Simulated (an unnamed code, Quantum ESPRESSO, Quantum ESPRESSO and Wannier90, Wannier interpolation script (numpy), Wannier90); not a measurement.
# Berry curvature and Hall response of 2H MnSe2 monolayer

Aim: the intrinsic anomalous Hall and Nernst conductivities of 2H MnSe2 monolayer, and how far they are converged.

Calculated with Quantum ESPRESSO and Wannier90; PBE, plane waves, spinors with spin–orbit coupling; Wannier interpolation.

## (1) The structure

The cell holds 3 atoms: 1 Mn and 2 Se. Its edges and angles: a = 3.300 Å, b = 3.300 Å, c = 16.350 Å, α = 90.0°, β = 90.0°, γ = 120.0°. own sheet built from covalent radii, 13 A of vacuum; start for a relaxation. Vacuum lies along c.

 

## (2) Coarse relaxation

The built sheet is only a guess, so atoms and in-plane cell are relaxed first, cheaply: no spin–orbit coupling and a coarse mesh. The height of the cell is held.

input.yaml

```yaml
crystal:
  lattice:
    - [3.29966, 0.0, 0.0]
    - [-1.64983, 2.857589, 0.0]
    - [0.0, 0.0, 16.35]
  atoms:
    - { symbol: Mn, position: [0.0, 0.0, 0.5], spin: 4.0 }
    - { symbol: Se, position: [0.33333333, 0.66666667, 0.60258482] }
    - { symbol: Se, position: [0.33333333, 0.66666667, 0.39741518] }
magnetization:
  spin_polarized: true
kpoints:
  mp_grid: { grid: [6, 6, 1] }
scf:
  occupations: { method: fermi_dirac, width: 0.05 }
  max_iter: 100
hamiltonian:
  xc: pbe
relax:
  adjacent_minimum: "off"
  f_tol: 0.05
  max_steps: 40
  cell: { fix: [c, alpha, beta] }
```

Launch:

```console
$ dft run input.yaml --threads 4 --pin off --max-ram 10240MiB --backend cpu --events-out ev --progress --plain --runs-dir out
```

Numbers of over 12 decimals in the logs are rounded to 6 here.

The log of the run:

```text
Engine: dft, aarch64-unknown-linux-gnu
Pseudopotentials: kind: paw
Pseudopotential: Mn, paw, valence charge 15, recommended cutoff 420 eV (normal), Mn.paw
Pseudopotential: Se, paw, valence charge 16, recommended cutoff 420 eV (normal), Se.paw
Functional definition: PBE
  parameter kappa = 0.804
  parameter beta = 0.066725
[...]
cell:  # Å, volume = 160.1115 Å³
    - [3.362692, 0, 0]
    - [-1.681346, 2.912177, 0]
    - [0, 0, 16.35]
  atoms:
    - { symbol: Mn, position: [3.700743442989875e-17, 3.2895496857430804e-17, 0.5] }
    - { symbol: Se, position: [0.333333, 0.666667, 0.592428] }
    - { symbol: Se, position: [0.333333, 0.666667, 0.407572] }
[key lines of the parts left out:]
SCF converged after 11 iterations
Magnetization: 2.2387 μB (24.6193 up, 22.3807 down)
Free energy (F): -14838.018701 eV
Fermi energy:    0.890369 eV
P = ⅓ Tr σ = 0.0207 GPa (0.207 kbar)
```

It took 8.7 s on 4 threads of Arm Neoverse V2, shared host; peak memory 0.48 GiB; 32 s of CPU time.

Relaxation path:

| step | energy less that of the first step (eV) | largest force component (eV/Å) | pressure (GPa) | volume (Å³) |
| --- | --- | --- | --- | --- |
| 1 | 0.0000 | 1.0880 | -1.32 | 154.17 |
| 2 | -0.1919 | 0.1977 | 0.00 | 164.44 |
| 3 | -0.2000 | 0.1089 | -0.27 | 161.46 |
| 4 | -0.2015 | 0.0372 | -0.12 | 160.87 |
| 5 | -0.2019 | 0.0060 | 0.02 | 160.11 |
| 6* | -0.2022 | 0.0059 | 0.02 | 160.11 |

Relaxation steps marked * repeat the geometry before them on a plane-wave basis chosen anew for their cell, so energy and pressure can jump there.

The run keeps the 12 symmetry operations that it works with, so distortions that break them were not tested.

```
cell as run  before  after  change
      a (Å)   3.300  3.363  +1.9 %
      b (Å)   3.300  3.363  +1.9 %
```

The atoms that moved most (Å, along periodic axes as changes of fractional coordinates times the final cell, across vacuum about the mean position):

```csv
atom,dx,dy,dz,length
Se2,0.000,0.000,-0.166,0.166
Se3,0.000,0.000,0.166,0.166
```

The relaxed structure:

```xyz
3
Lattice="3.3627 0.0000 0.0000 -1.6813 2.9122 0.0000 0.0000 0.0000 16.3500" Properties=species:S:1:pos:R:3
Mn    0.0000    0.0000    8.1750
Se    0.0000    1.9415    9.6862
Se    0.0000    1.9415    6.6638
```

## (3) Relaxation

A finer mesh and a tighter force limit finish the relaxation; a new start also renews the basis for the changed cell.

input.yaml, the sections that differ from step 2:

```yaml
crystal:
  lattice:
    - [3.3626923323, 0.0, 0.0]
    - [-1.6813461661, 2.9121769849, 0.0]
    - [0.0, 0.0, 16.35]
  atoms:
    - { symbol: Mn, position: [0.0, 0.0, 0.5], spin: 4.0 }
    - { symbol: Se, position: [0.3333333333, 0.6666666667, 0.5924275781] }
    - { symbol: Se, position: [0.3333333333, 0.6666666667, 0.4075724219] }
kpoints:
  mp_grid: { grid: [8, 8, 1] }
relax:
  adjacent_minimum: "off"
  f_tol: 0.01
  max_steps: 60
  cell: { fix: [c, alpha, beta] }
# magnetization, scf, hamiltonian: as in step 2
```

The log of the run:

```text
[...]
Crystal: 3 atoms, lattice volume = 160.112 Å³
Basis set: ecut = 420 eV, 3163 PW (Γ), exchange–correlation on 48×48×240 points (8 copies of the dense FFT grid, shifted against one another)
Bands: 31, of which v1, the nominal top of the filled ones, is band 24 counted from 1 (23 counted from 0)
Symmetry: 12 space group operations
[...]
--- Relaxed structure (3 steps of the walk, 3 accepted, 1 SCFs on fresh bases) ---
[...]
cell:  # Å, volume = 159.1380 Å³
    - [3.352453, -2.8779500216536916e-11, 0]
    - [-1.676227, 2.903310, 0]
    - [0, 0, 16.35]
  atoms:
    - { symbol: Mn, position: [0, -2.878355989888598e-17, 0.5] }
    - { symbol: Se, position: [0.333333, 0.666667, 0.592828] }
    - { symbol: Se, position: [0.333333, 0.666667, 0.407172] }
[key lines of the parts left out:]
SCF converged after 6 iterations
Magnetization: 2.1827 μB (24.5914 up, 22.4086 down)
Free energy (F): -14838.033115 eV
Fermi energy:    0.925829 eV
P = ⅓ Tr σ = -0.0138 GPa (-0.138 kbar)
```

The job ended after 7.2 s (4 threads; peak memory 0.49 GiB; 27 s of CPU time).

The steps of the relaxation:

| step | energy less that of the first step (eV) | largest force component (eV/Å) | pressure (GPa) | volume (Å³) |
| --- | --- | --- | --- | --- |
| 1 | 0.0000 | 0.0291 | -0.05 | 160.11 |
| 2 | -0.0006 | 0.0290 | -0.04 | 158.98 |
| 3 | -0.0006 | 0.0050 | -0.01 | 159.14 |
| 4* | -0.0006 | 0.0050 | -0.01 | 159.14 |

Relaxation steps marked * repeat the geometry before them on a plane-wave basis chosen anew for their cell, so energy and pressure can jump there.

Forces are held to the 12 operations that the run works with; a distortion that breaks them can't arise in this run.

| cell as run | before | after | change |
| --- | --- | --- | --- |
| a (Å) | 3.363 | 3.352 | -0.3 % |
| b (Å) | 3.363 | 3.352 | -0.3 % |

The relaxed structure:

```xyz
3
Lattice="3.3525 0.0000 0.0000 -1.6762 2.9033 0.0000 0.0000 0.0000 16.3500" Properties=species:S:1:pos:R:3
Mn    0.0000    0.0000    8.1750
Se    0.0000    1.9355    9.6927
Se    0.0000    1.9355    6.6573
```

The relaxations use PAW potentials, the runs below norm-conserving ones.

## (4) SCF on spinors

Without spin–orbit coupling the anomalous Hall conductivity of a collinear magnet vanishes, so the run uses two-component states. It also sets the energy scale for the windows of the Wannier step. With the coupling on, the direction of the moments lowers the symmetry and decides which components may be finite.

Starting order: parallel moments, majority spin along (0.00, 0.00, 1.00).

scf.in

```
&control
  calculation = 'scf', prefix = 'w', outdir = './tmp', pseudo_dir = './pseudo'
/
&system
  ibrav = 0, nat = 3, ntyp = 2
  ecutwfc = 82
  occupations = 'smearing', smearing = 'fd', degauss = 0.003675
  nbnd = 59
  noncolin = .true., lspinorb = .true.
  starting_magnetization(1) = 0.400, angle1(1) = 0.0000, angle2(1) = 0.0000
/
&electrons
  conv_thr = 1e-09, mixing_beta = 0.4, mixing_mode = 'plain', electron_maxstep = 100
/
CELL_PARAMETERS angstrom
 3.35245326 -0.00000000 0.00000000
 -1.67622663 2.90330969 0.00000000
 0.00000000 0.00000000 16.35000000
ATOMIC_SPECIES
 Mn 1.0 Mn.upf
 Se 1.0 Se.upf
ATOMIC_POSITIONS crystal
 Mn -0.00000000 -0.00000000 0.50000000
 Se 0.33333333 0.66666667 0.59282819
 Se 0.33333333 0.66666667 0.40717181
K_POINTS automatic
 7 7 1 0 0 0
```

Launch:

```console
$ OMP_NUM_THREADS=1 mpirun -n 4 pw.x -nk 4 -in scf.in > scf.out
```

The log of the run:

```text
[excerpt: banner, timings and solver notes left out]
Program PWSCF v.7.5 starts
     bravais-lattice index     =            0
     lattice parameter (alat)  =       6.3352  a.u.
     unit-cell volume          =    1073.9163 (a.u.)^3
     number of atoms/cell      =            3
     number of atomic types    =            2
     number of electrons       =        47.00
     number of Kohn-Sham states=           59
     kinetic-energy cutoff     =      82.0000  Ry
     charge density cutoff     =     328.0000  Ry
     scf convergence threshold =      1.0E-09
     mixing beta               =       0.4000
     number of iterations used =            8  plain     mixing
     Exchange-correlation= PBE
                           (   1   4   3   4   0   0   0)
     Noncollinear calculation with spin-orbit
     celldm(1)=   6.335219  celldm(2)=   0.000000  celldm(3)=   0.000000
     celldm(4)=   0.000000  celldm(5)=   0.000000  celldm(6)=   0.000000
     crystal axes: (cart. coord. in units of alat)
               a(1) = (   1.000000  -0.000000   0.000000 )
               a(2) = (  -0.500000   0.866025   0.000000 )
               a(3) = (   0.000000   0.000000   4.877025 )
     reciprocal axes: (cart. coord. in units 2 pi/alat)
               b(1) = (  1.000000  0.577350 -0.000000 )
               b(2) = (  0.000000  1.154701 -0.000000 )
               b(3) = ( -0.000000 -0.000000  0.205043 )
     PseudoPot. # 1 for Mn read from file:
     ./pseudo/Mn.upf
     Pseudo is Norm-conserving + core correction, Zval = 15.0
     Generated using ONCVPSP code by D. R. Hamann
     PseudoPot. # 2 for Se read from file:
     ./pseudo/Se.upf
     Pseudo is Norm-conserving + core correction, Zval = 16.0
     Generated using ONCVPSP code by D. R. Hamann
     atomic species   valence    mass     pseudopotential
     Mn               15.00     1.00000     Mn( 1.00)
     Se               16.00     1.00000     Se( 1.00)
     12 Sym. Ops. (no inversion) found
   Cartesian axes
     site n.     atom                  positions (alat units)
         1        Mn     tau(   1) = (   0.0000000   0.0000000   2.4385127  )
         2        Se     tau(   2) = (  -0.0000000   0.5773503   2.8912382  )
         3        Se     tau(   3) = (  -0.0000000   0.5773503   1.9857873  )
     number of k points=    12  Fermi-Dirac smearing, width (Ry)=  0.0037
                       cart. coord. in units 2pi/alat
        k(    1) = (   0.0000000   0.0000000   0.0000000), wk =   0.0204082
[... cut ...]
     1.7400   2.5046   2.5388   2.6523   2.7853   3.5625   6.2929   6.6725
     7.7453   7.8832   8.0137
          k =-0.1429 0.5774 0.0000 ( 13473 PWs)   bands (ev):
   -79.6095 -77.0676 -49.0007 -48.5925 -48.0475 -47.4015 -47.4005 -47.3786
   -47.3780 -47.3632 -47.3604 -47.3525 -47.3456 -46.5265 -46.5220 -46.4950
   -46.4879 -46.4828 -46.4826 -46.4644 -46.4612 -46.4593 -46.4592 -46.4570
   -46.4522 -45.9165 -45.8716 -45.2251 -12.0978 -11.9686 -11.2364 -11.0886
    -4.8275  -4.7182  -3.8463  -3.6684  -3.1101  -2.7138  -2.2803  -1.8451
    -1.7516  -1.6239  -1.0758  -1.0683  -0.4601  -0.4085   0.3906   1.2689
     2.0044   2.4083   2.6004   2.7229   3.1143   3.5644   5.4077   5.8079
     8.2014   8.5729   8.6896
          k =-0.2857 0.4949 0.0000 ( 13483 PWs)   bands (ev):
   -79.6095 -77.0675 -49.0011 -48.5926 -48.0489 -47.4012 -47.4003 -47.3785
   -47.3781 -47.3636 -47.3600 -47.3527 -47.3447 -46.5274 -46.5216 -46.4965
   -46.4870 -46.4829 -46.4825 -46.4645 -46.4615 -46.4591 -46.4590 -46.4574
   -46.4519 -45.9150 -45.8710 -45.2274 -12.0271 -11.8995 -11.1758 -11.0279
    -4.2771  -4.1631  -3.7856  -3.3542  -3.0734  -2.9012  -2.8799  -2.6169
    -2.3659  -2.3351  -1.1848  -1.0803  -0.5886  -0.4244   0.5785   1.4468
     1.4883   2.2901   2.6676   2.7582   2.9110   3.6383   5.9237   6.3397
     7.2416   7.5411   9.0250
     the Fermi energy is     1.1549 ev
!    total energy              =    -702.73801572 Ry
     estimated scf accuracy    <          3.4E-10 Ry
     smearing contrib. (-TS)   =      -0.00193775 Ry
     internal energy E=F+TS    =    -702.73607797 Ry
     The total energy is F=E-TS. E is the sum of the following terms:
     one-electron contribution =   -2466.92340156 Ry
     hartree contribution      =    1230.24047755 Ry
     xc contribution           =    -133.39408682 Ry
     ewald contribution        =     667.34093287 Ry
     total magnetization       =     0.00    -0.00     2.22 Bohr mag/cell
     absolute magnetization    =     3.03 Bohr mag/cell
     convergence has been achieved in  16 iterations
     XML data file, charge density, pseudopotentials, collected wavefunctions
     Called by init_run:
     Called by electrons:
     Called by c_bands:
     Called by *egterg:
     Called by h_psi:
     General routines
     Parallel routines
=------------------------------------------------------------------------------=
   JOB DONE.
=------------------------------------------------------------------------------=
=------------------------------------------------------------------------------=
   JOB DONE.
=------------------------------------------------------------------------------=
```

Read from the output:

| Quantity | Value |
| --- | --- |
| Fermi energy | 1.155 eV |
| magnetization | 0, 0, 2.22 μB |
| absolute magnetization | 3.03 μB |

Spin moment in the sphere by atom:

```
atom  x (μB)  y (μB)  z (μB)  size
 Mn1    0.00    0.00    2.47  2.47
 Se2    0.00    0.00   -0.14  0.14
 Se3    0.00    0.00   -0.14  0.14
```

The run ends ferromagnetic, in the typed pattern.

## (5) States along a path

A path that lies mostly off the mesh serves as the test of the interpolation.

bands.in

```
&control
  calculation = 'bands', prefix = 'w', outdir = './tmp', pseudo_dir = './pseudo', verbosity = 'low'
/
&system
  ibrav = 0, nat = 3, ntyp = 2
  ecutwfc = 82
  occupations = 'smearing', smearing = 'fd', degauss = 0.003675
  nbnd = 59
  noncolin = .true., lspinorb = .true.
  starting_magnetization(1) = 0.400, angle1(1) = 0.0000, angle2(1) = 0.0000
/
&electrons
  conv_thr = 1e-09, mixing_beta = 0.4, mixing_mode = 'plain', electron_maxstep = 100, diago_full_acc = .true.
/
CELL_PARAMETERS angstrom
 3.35245326 -0.00000000 0.00000000
 -1.67622663 2.90330969 0.00000000
 0.00000000 0.00000000 16.35000000
ATOMIC_SPECIES
 Mn 1.0 Mn.upf
 Se 1.0 Se.upf
ATOMIC_POSITIONS crystal
 Mn -0.00000000 -0.00000000 0.50000000
 Se 0.33333333 0.66666667 0.59282819
 Se 0.33333333 0.66666667 0.40717181
K_POINTS crystal_b
4
 0.00000000 0.00000000 0.00000000 10
 0.50000000 -0.00000000 0.00000000 10
 0.33333333 0.33333333 0.00000000 10
 0.00000000 0.00000000 0.00000000 10
```

Launch:

```console
$ OMP_NUM_THREADS=1 mpirun -n 4 pw.x -nk 4 -in bands.in > bands.out
```

The log of the run:

```text
[excerpt: banner, timings and solver notes left out]
[banner, memory and clock lines left out]
     bravais-lattice index     =            0
     lattice parameter (alat)  =       6.3352  a.u.
     unit-cell volume          =    1073.9163 (a.u.)^3
     number of atoms/cell      =            3
     number of atomic types    =            2
     number of electrons       =        47.00
     number of Kohn-Sham states=           59
     kinetic-energy cutoff     =      82.0000  Ry
     charge density cutoff     =     328.0000  Ry
     Exchange-correlation= PBE
[...]
-47.3754 -47.3621 -47.3614 -47.3530 -47.3504 -46.5285 -46.5231 -46.4906
   -46.4861 -46.4850 -46.4838 -46.4650 -46.4613 -46.4606 -46.4591 -46.4561
   -46.4546 -45.9023 -45.8867 -45.2010 -13.7379 -13.6379 -12.5321 -12.3768
    -4.6340  -4.3581  -2.1692  -2.1679  -1.4118  -1.3246  -0.8433  -0.7813
    -0.7069  -0.5658  -0.4773  -0.1361   0.0069   1.6364   2.4930   2.6132
     2.7491   2.9378   3.0085   3.2658   3.5236   3.6701   5.1613   5.2412
     5.8767   5.8921   6.3916
     XML data file, pseudopotentials, collected wavefunctions
```

## (6) Non-self-consistent run

This interface needs every point of a uniform mesh, without symmetry, and many empty states for the outer window.

nscf.in

```
&control
  calculation = 'nscf', prefix = 'w', outdir = './tmp', pseudo_dir = './pseudo', verbosity = 'low'
/
&system
  ibrav = 0, nat = 3, ntyp = 2
  ecutwfc = 82
  occupations = 'smearing', smearing = 'fd', degauss = 0.003675
  nbnd = 122
  noncolin = .true., lspinorb = .true.
  starting_magnetization(1) = 0.400, angle1(1) = 0.0000, angle2(1) = 0.0000
  nosym = .true., noinv = .true.
/
&electrons
  conv_thr = 1e-09, mixing_beta = 0.4, mixing_mode = 'plain', electron_maxstep = 100, diago_full_acc = .true.
/
CELL_PARAMETERS angstrom
 3.35245326 -0.00000000 0.00000000
 -1.67622663 2.90330969 0.00000000
 0.00000000 0.00000000 16.35000000
ATOMIC_SPECIES
 Mn 1.0 Mn.upf
 Se 1.0 Se.upf
ATOMIC_POSITIONS crystal
 Mn -0.00000000 -0.00000000 0.50000000
 Se 0.33333333 0.66666667 0.59282819
 Se 0.33333333 0.66666667 0.40717181
K_POINTS crystal
25
 0.0000000000 0.0000000000 0.0000000000 0.04000000
 0.0000000000 0.2000000000 0.0000000000 0.04000000
 0.0000000000 0.4000000000 0.0000000000 0.04000000
 ... (the rest of the uniform mesh)
```

Launch:

```console
$ OMP_NUM_THREADS=1 mpirun -n 4 pw.x -nk 4 -in nscf.in > nscf.out
```

The log of the run:

```text
[excerpt: banner, timings and solver notes left out]
[banner, memory and clock lines left out]
     bravais-lattice index     =            0
     lattice parameter (alat)  =       6.3352  a.u.
     unit-cell volume          =    1073.9163 (a.u.)^3
     number of atoms/cell      =            3
     number of atomic types    =            2
     number of electrons       =        47.00
     number of Kohn-Sham states=          122
     kinetic-energy cutoff     =      82.0000  Ry
     charge density cutoff     =     328.0000  Ry
[...]
16.1204  16.1291  16.1383  16.1534  16.3471  16.3758  16.3890  16.4124
    17.7827  17.8501  18.4657  18.5311  18.5516  18.5857  19.2403  19.2682
    19.3885  19.4887  19.6444  19.6661  19.9018  20.0352  20.3102  20.5088
    21.7346  21.7717  21.7814  21.8102  22.1394  22.1556  22.7468  22.7608
    23.3699  23.5093
     the Fermi energy is     1.1333 ev
     (compare with:     1.1549 eV, computed in scf)
     XML data file, pseudopotentials, collected wavefunctions
```

## (7) The interface to Wannier90

Overlaps between neighbouring points give spreads and the position operator; the spin matrices serve the spin current.

pw2wan.in

```
&inputpp
  outdir = './tmp', prefix = 'w', seedname = 'w'
  write_mmn = .true., write_amn = .true., write_spn = .true., spn_formatted = .true.
/
```

Launch:

```console
$ OMP_NUM_THREADS=1 mpirun -n 4 pw2wannier90.x -in pw2wan.in > pw2wannier90.out
```

The log of the run:

```text
[excerpt: banner, timings and solver notes left out]
[banner, memory and clock lines left out]
     Reading nscf_save data
     ./tmp/w.save/
     IMPORTANT: XC functional enforced from input :
     Exchange-correlation= PBE
                           (   1   4   3   4   0   0   0)
     Any further DFT definition will be discarded
     Please, verify this is what you really want
     Reading collected, re-writing distributed wavefunctions
      Spin CASE ( non-collinear )
  Wannier mode is: standalone
  -----------------
  *** Reading nnkp
  -----------------
[...]
0.000000    0.000000    2.438513  2  1  1    1.000000
[... cut ...]
  *** Compute  A projections
  Number of local k points =       25
  AMN calculated
  ---------------
  *** Compute  M
  ---------------
  Number of local k points =       25
  MMN calculated
  ------------------
  *** Compute  Spin
  ------------------
  Number of local k points =       25
  SPIN calculated
  *** Orbital terms are not computed
  *** SHC terms are not computed
  ----------------
  *** Write bands
  ----------------
  *** Plot info is not printed
  *** Parity info is not printed
  ------------
  *** Stop pp
  ------------
     Internal routines:
     Internal routines:
```

(Part 1 of 3 ends here.)

[Logs and program files are shortened in this print: banners, set-up blocks, solver, clock and traceback lines can be left out without a mark of their own.]

[Logs are printed without paths, hosts, clocks, repeated set-up lines and the standing remarks that a program may print on its own settings, such as how far it seeks lower states.]

[Hosts, paths, dates, database ids (printed as entryN), source tags and the programs' standing remarks are cut or masked in the printed files.]

[Where a cell is said to come from a database of computed structures, the database is the Materials Project.]

[Lattice constants of own cells that a recipe calls measured were typed without a cited source.]
